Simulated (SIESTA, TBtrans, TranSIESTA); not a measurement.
# Sn chain with two P atoms in line: electron transport, part 2 of 5

Aim: the current through Sn chain with two P atoms in line as the bias grows, with the potential solved under bias. The current runs along the third cell vector; the first and last atoms are layers of the leads.

SIESTA 5.4.2, TranSIESTA 5.4.2 and TBtrans 5.4.2; PBE, numerical atomic orbitals (DZP), PseudoDojo norm-conserving files converted to PSML; Green functions with half-infinite leads (the session's first sound run).

So far. Step 2 (The electrode): SIESTA lists orbital radii in bohr. The longest on the lead's atoms, 7.45 bohr, is 3.94 Å, so two such orbitals overlap up to 7.88 Å; the nearest atoms of layers two apart are 11.00 Å apart. The projectors of the pseudopotentials let the Hamiltonian reach a little farther than the overlap. Step 3 (Self-consistent junction, 0 V, case first run): The open region is not held to a fixed charge; it ends 0.0063 electron over neutrality, which is small.

## 4. T(E) at 0 V, case first run

This step: PBE, numerical atomic orbitals (DZP), PseudoDojo norm-conserving files converted to PSML; open system by non-equilibrium Green functions (TBtrans 5.4.2).

T(E) comes from the Green function of the saved Hamiltonian with both leads attached, energy by energy.

File TBT.fdf:

```
TS.Voltage 0 eV
%block TBT.k
  1 0 0 0.0
  0 1 0 0.0
  0 0 1 0.0
%endblock TBT.k
%block TBT.Contour.line
  from -2.0125 eV to 2.0125 eV
  delta 0.025 eV
  method mid-rule
%endblock TBT.Contour.line
TBT.T.Bulk true
TBT.DOS.Gf true
TBT.T.Eig 3
TBT.Elecs.Eta 0.0001 eV
TBT.DOS.A true
TBT.Current.Orb true
%include DEV.fdf
```

Run with:

```sh
$ OMP_NUM_THREADS=1 mpirun -n 2 tbtrans TBT.fdf > main.tbt0.out
```

What it wrote:

```text
[set-up: chosen lines alone; mixer, timer, moment and ruler lines and repeats of a warning are left out throughout]
                           *  WELCOME TO TBtrans  *
reinit: Reading from file TBT.fdf
reinit: System Label: DEV
tbt: Number of transport k-points = 1
tbt: Electronic temperature (reference)             =  300.0000 K
tbt: No applied bias
tbt:           >> Electrodes <<
tbt: >> Left
tbt:   Chemical shift                               =    0.000000 eV
tbt:   Electronic temperature                       =  300.000000 K
tbt:   Electrode self-energy imaginary Eta          =  0.1000E-03 eV
tbt: >> Right
tbt:   Chemical shift                               =    0.000000 eV
tbt:   Electronic temperature                       =  300.000000 K
tbt:   Electrode self-energy imaginary Eta          =  0.1000E-03 eV
ts:              >> TBtrans contour <<
 Left principal cell is perfect!
 Right principal cell is perfect!
Region (6): [A]-device
  [ 4 -- 9 ]
  [ 1 -- 3 ]
  [ 4 -- 5 ]
  [ 10 -- 12 ]
  [ 8 -- 9 ]
Region (3): [TRI] device region
tbt: [memory] sum of electrode and sparse: 869.328 kB
tbt: Estimated file size of DEV.TBT.nc: 4.582 MB
[...]
Currents (ensure entire Fermi function window):
Left -> Right, V [V] / I [A]:  0.00000     V /  0.00000     A
Left -> Right, V [V] / P [W]:  0.00000     V /  0.00000     W
```

Run time: 2.2 s. Hardware: 2 MPI ranks of Arm Neoverse V2, shared host; peak memory 0.18 GiB.

Numbers from this step:

* transmission at the Fermi level: 2.612
* open channels of the lead: 2.999
* conductance: 2.612 G₀
* thermopower: 0.1408 μV/K

One spin. The transmission by energy, zero at the Fermi level:

```
energy (eV)  transmission
     -2.000         0.539
     -1.900         0.557
     -1.800         0.573
     -1.700         0.587
     -1.600         0.601
     -1.500         0.614
     -1.400         0.626
     -1.300         0.637
     -1.200         0.649
     -1.100         0.659
     -1.000         0.670
     -0.900         0.680
     -0.800          1.67
     -0.700          2.55
     -0.600          2.61
     -0.500          2.62
     -0.400          2.63
     -0.300          2.63
     -0.200          2.62
     -0.100          2.62
      0.000          2.61
      0.100          2.61
      0.200          2.60
      0.300          2.60
      0.400          2.61
      0.500          2.61
      0.600          2.62
      0.700          2.63
      0.800          2.64
      0.900          2.66
      1.000          2.68
      1.100          2.70
      1.200          2.72
      1.300          2.74
      1.400          2.76
      1.500          2.79
      1.600          2.81
      1.700          2.83
      1.800          2.85
      1.900          2.87
      2.000          2.89
```

Mulliken DOS an atom, one spin over height of the atomic layer and energy from the Fermi level.

Values in states/eV, 22 rows by 6 columns, each cell a mean:
```
0.36 0.40 0.22 0.22 0.40 0.36
0.34 0.41 0.22 0.22 0.41 0.34
0.32 0.41 0.22 0.22 0.41 0.32
0.32 0.41 0.23 0.23 0.41 0.32
0.34 0.41 0.23 0.23 0.41 0.34
0.36 0.41 0.23 0.23 0.41 0.36
0.40 0.40 0.24 0.24 0.40 0.40
0.45 0.40 0.25 0.25 0.40 0.45
0.50 0.40 0.26 0.26 0.40 0.50
0.54 0.40 0.27 0.27 0.40 0.54
0.57 0.42 0.28 0.28 0.42 0.57
0.59 0.45 0.30 0.30 0.45 0.59
0.60 0.51 0.33 0.33 0.51 0.60
0.64 0.61 0.36 0.36 0.61 0.64
0.79 0.85 0.45 0.45 0.85 0.79
0.60 0.71 0.34 0.34 0.71 0.60
0.07 0.07 0.05 0.05 0.07 0.07
0.07 0.07 0.05 0.05 0.07 0.07
0.07 0.07 0.05 0.05 0.07 0.07
0.07 0.07 0.05 0.05 0.07 0.07
0.07 0.07 0.05 0.05 0.07 0.07
0.06 0.07 0.04 0.04 0.07 0.06
```
Columns: height of the atomic layer (Å) from 9.62 to 21.9 (not evenly spaced); rows upwards: energy from the Fermi level (eV) from -2 to 2.

One spin. The open channels of the lead by energy, zero at the Fermi level:

energy (eV), open channels of the lead and a bar from the least value:
```
   -2.000       1.00 
   -1.900       1.00 
   -1.800       1.00 
   -1.700       1.00 
   -1.600       1.00 
   -1.500       1.00 
   -1.400       1.00 
   -1.300       1.00 
   -1.200       1.00 
   -1.100       1.00 
   -1.000       1.00 
   -0.900       1.00 
   -0.800       2.99 ##############################
   -0.700       3.00 ##############################
   -0.600       3.00 ##############################
   -0.500       3.00 ##############################
   -0.400       3.00 ##############################
   -0.300       3.00 ##############################
   -0.200       3.00 ##############################
   -0.100       3.00 ##############################
    0.000       3.00 ##############################
    0.100       3.00 ##############################
    0.200       3.00 ##############################
    0.300       3.00 ##############################
    0.400       3.00 ##############################
    0.500       3.00 ##############################
    0.600       3.00 ##############################
    0.700       3.00 ##############################
    0.800       3.00 ##############################
    0.900       3.00 ##############################
    1.000       3.00 ##############################
    1.100       3.00 ##############################
    1.200       3.00 ##############################
    1.300       3.00 ##############################
    1.400       3.00 ##############################
    1.500       3.00 ##############################
    1.600       3.00 ##############################
    1.700       3.00 ##############################
    1.800       3.00 ##############################
    1.900       3.00 ##############################
    2.000       3.00 ##############################
```

The density of states, device has structure finer than the step of the table below, so its rows give means over 0.1 eV, whole bins alone (the curve runs from -2 to 2 eV). Peaks (eV: height): -0.80: 9.11.

One spin; device region. Density of states, device against energy, zero at the Fermi level; means over each step:

energy (eV), density of states, device (states/eV) and a bar:
```
     -1.9       0.35 
     -1.8       0.35 
     -1.7       0.36 
     -1.6       0.36 
     -1.5       0.36 
     -1.4       0.36 
     -1.3       0.36 
     -1.2       0.36 
     -1.1       0.36 
     -1.0       0.36 
     -0.9       0.36 
     -0.8       4.95 ##############################
     -0.7       4.84 #############################
     -0.6       3.79 ######################
     -0.5       3.33 ###################
     -0.4       3.06 ##################
     -0.3       2.89 #################
     -0.2       2.77 ################
     -0.1       2.68 ###############
      0.0       2.60 ###############
      0.1       2.54 ##############
      0.2       2.47 ##############
      0.3       2.41 #############
      0.4       2.34 #############
      0.5       2.28 #############
      0.6       2.22 ############
      0.7       2.16 ############
      0.8       2.11 ###########
      0.9       2.06 ###########
      1.0       2.01 ###########
      1.1       1.98 ###########
      1.2       1.95 ##########
      1.3       1.93 ##########
      1.4       1.92 ##########
      1.5       1.92 ##########
      1.6       1.92 ##########
      1.7       1.93 ##########
      1.8       1.94 ##########
      1.9       1.96 ##########
```

Eigenchannel transmission against energy, zero at the Fermi level:

```
energy (eV)  channel 1  channel 2  channel 3
     -2.000      0.539    1.0e-12    1.0e-12
     -1.900      0.557    8.3e-13    8.1e-13
     -1.800      0.573    8.3e-13    7.8e-13
     -1.700      0.587    8.7e-13    8.7e-13
     -1.600      0.601    1.1e-12    1.1e-12
     -1.500      0.614    1.6e-12    1.6e-12
     -1.400      0.626    2.8e-12    2.8e-12
     -1.300      0.637    6.2e-12    6.2e-12
     -1.200      0.649    1.8e-11    1.8e-11
     -1.100      0.659    7.5e-11    7.5e-11
     -1.000      0.670    5.5e-10    5.5e-10
     -0.900      0.680     1.3e-8     1.3e-8
     -0.800      0.690      0.491      0.491
     -0.700      0.927      0.927      0.700
     -0.600      0.949      0.949      0.710
     -0.500      0.952      0.952      0.719
     -0.400      0.950      0.950      0.728
     -0.300      0.945      0.945      0.737
     -0.200      0.938      0.938      0.746
     -0.100      0.931      0.931      0.755
      0.000      0.924      0.924      0.764
      0.100      0.917      0.917      0.773
      0.200      0.912      0.912      0.781
      0.300      0.907      0.907      0.789
      0.400      0.904      0.904      0.798
      0.500      0.903      0.903      0.806
      0.600      0.903      0.903      0.814
      0.700      0.904      0.904      0.822
      0.800      0.907      0.907      0.829
      0.900      0.911      0.911      0.837
      1.000      0.917      0.917      0.844
      1.100      0.923      0.923      0.852
      1.200      0.930      0.930      0.859
      1.300      0.937      0.937      0.866
      1.400      0.945      0.945      0.873
      1.500      0.953      0.953      0.880
      1.600      0.961      0.961      0.887
      1.700      0.968      0.968      0.893
      1.800      0.975      0.975      0.900
      1.900      0.981      0.981      0.906
      2.000      0.987      0.987      0.912
```

The conductance is 2.61 G0. The largest eigenchannels at the Fermi level pass 0.92, 0.92 and 0.76. By hand: With G0 = 2e²/h = 77.48 µS, G = 2.61 × 77.48 µS = 202 µS, a resistance of 4.94 kΩ. The shot noise follows from the channels: F = ΣT(1 − T)/ΣT = 0.321 / 2.61 = 0.12.

[end of part 2 of 5]

[Logs are printed without paths, hosts, clocks, repeated set-up lines and the standing remarks that a program may print on its own settings, such as how far it seeks lower states.]

[Hosts, paths, dates, database ids (printed as entryN), source tags and the programs' standing remarks are cut or masked in the printed files.]

[The hand estimate by Mott's formula is printed only where it lies within 25 % of the full integral.]
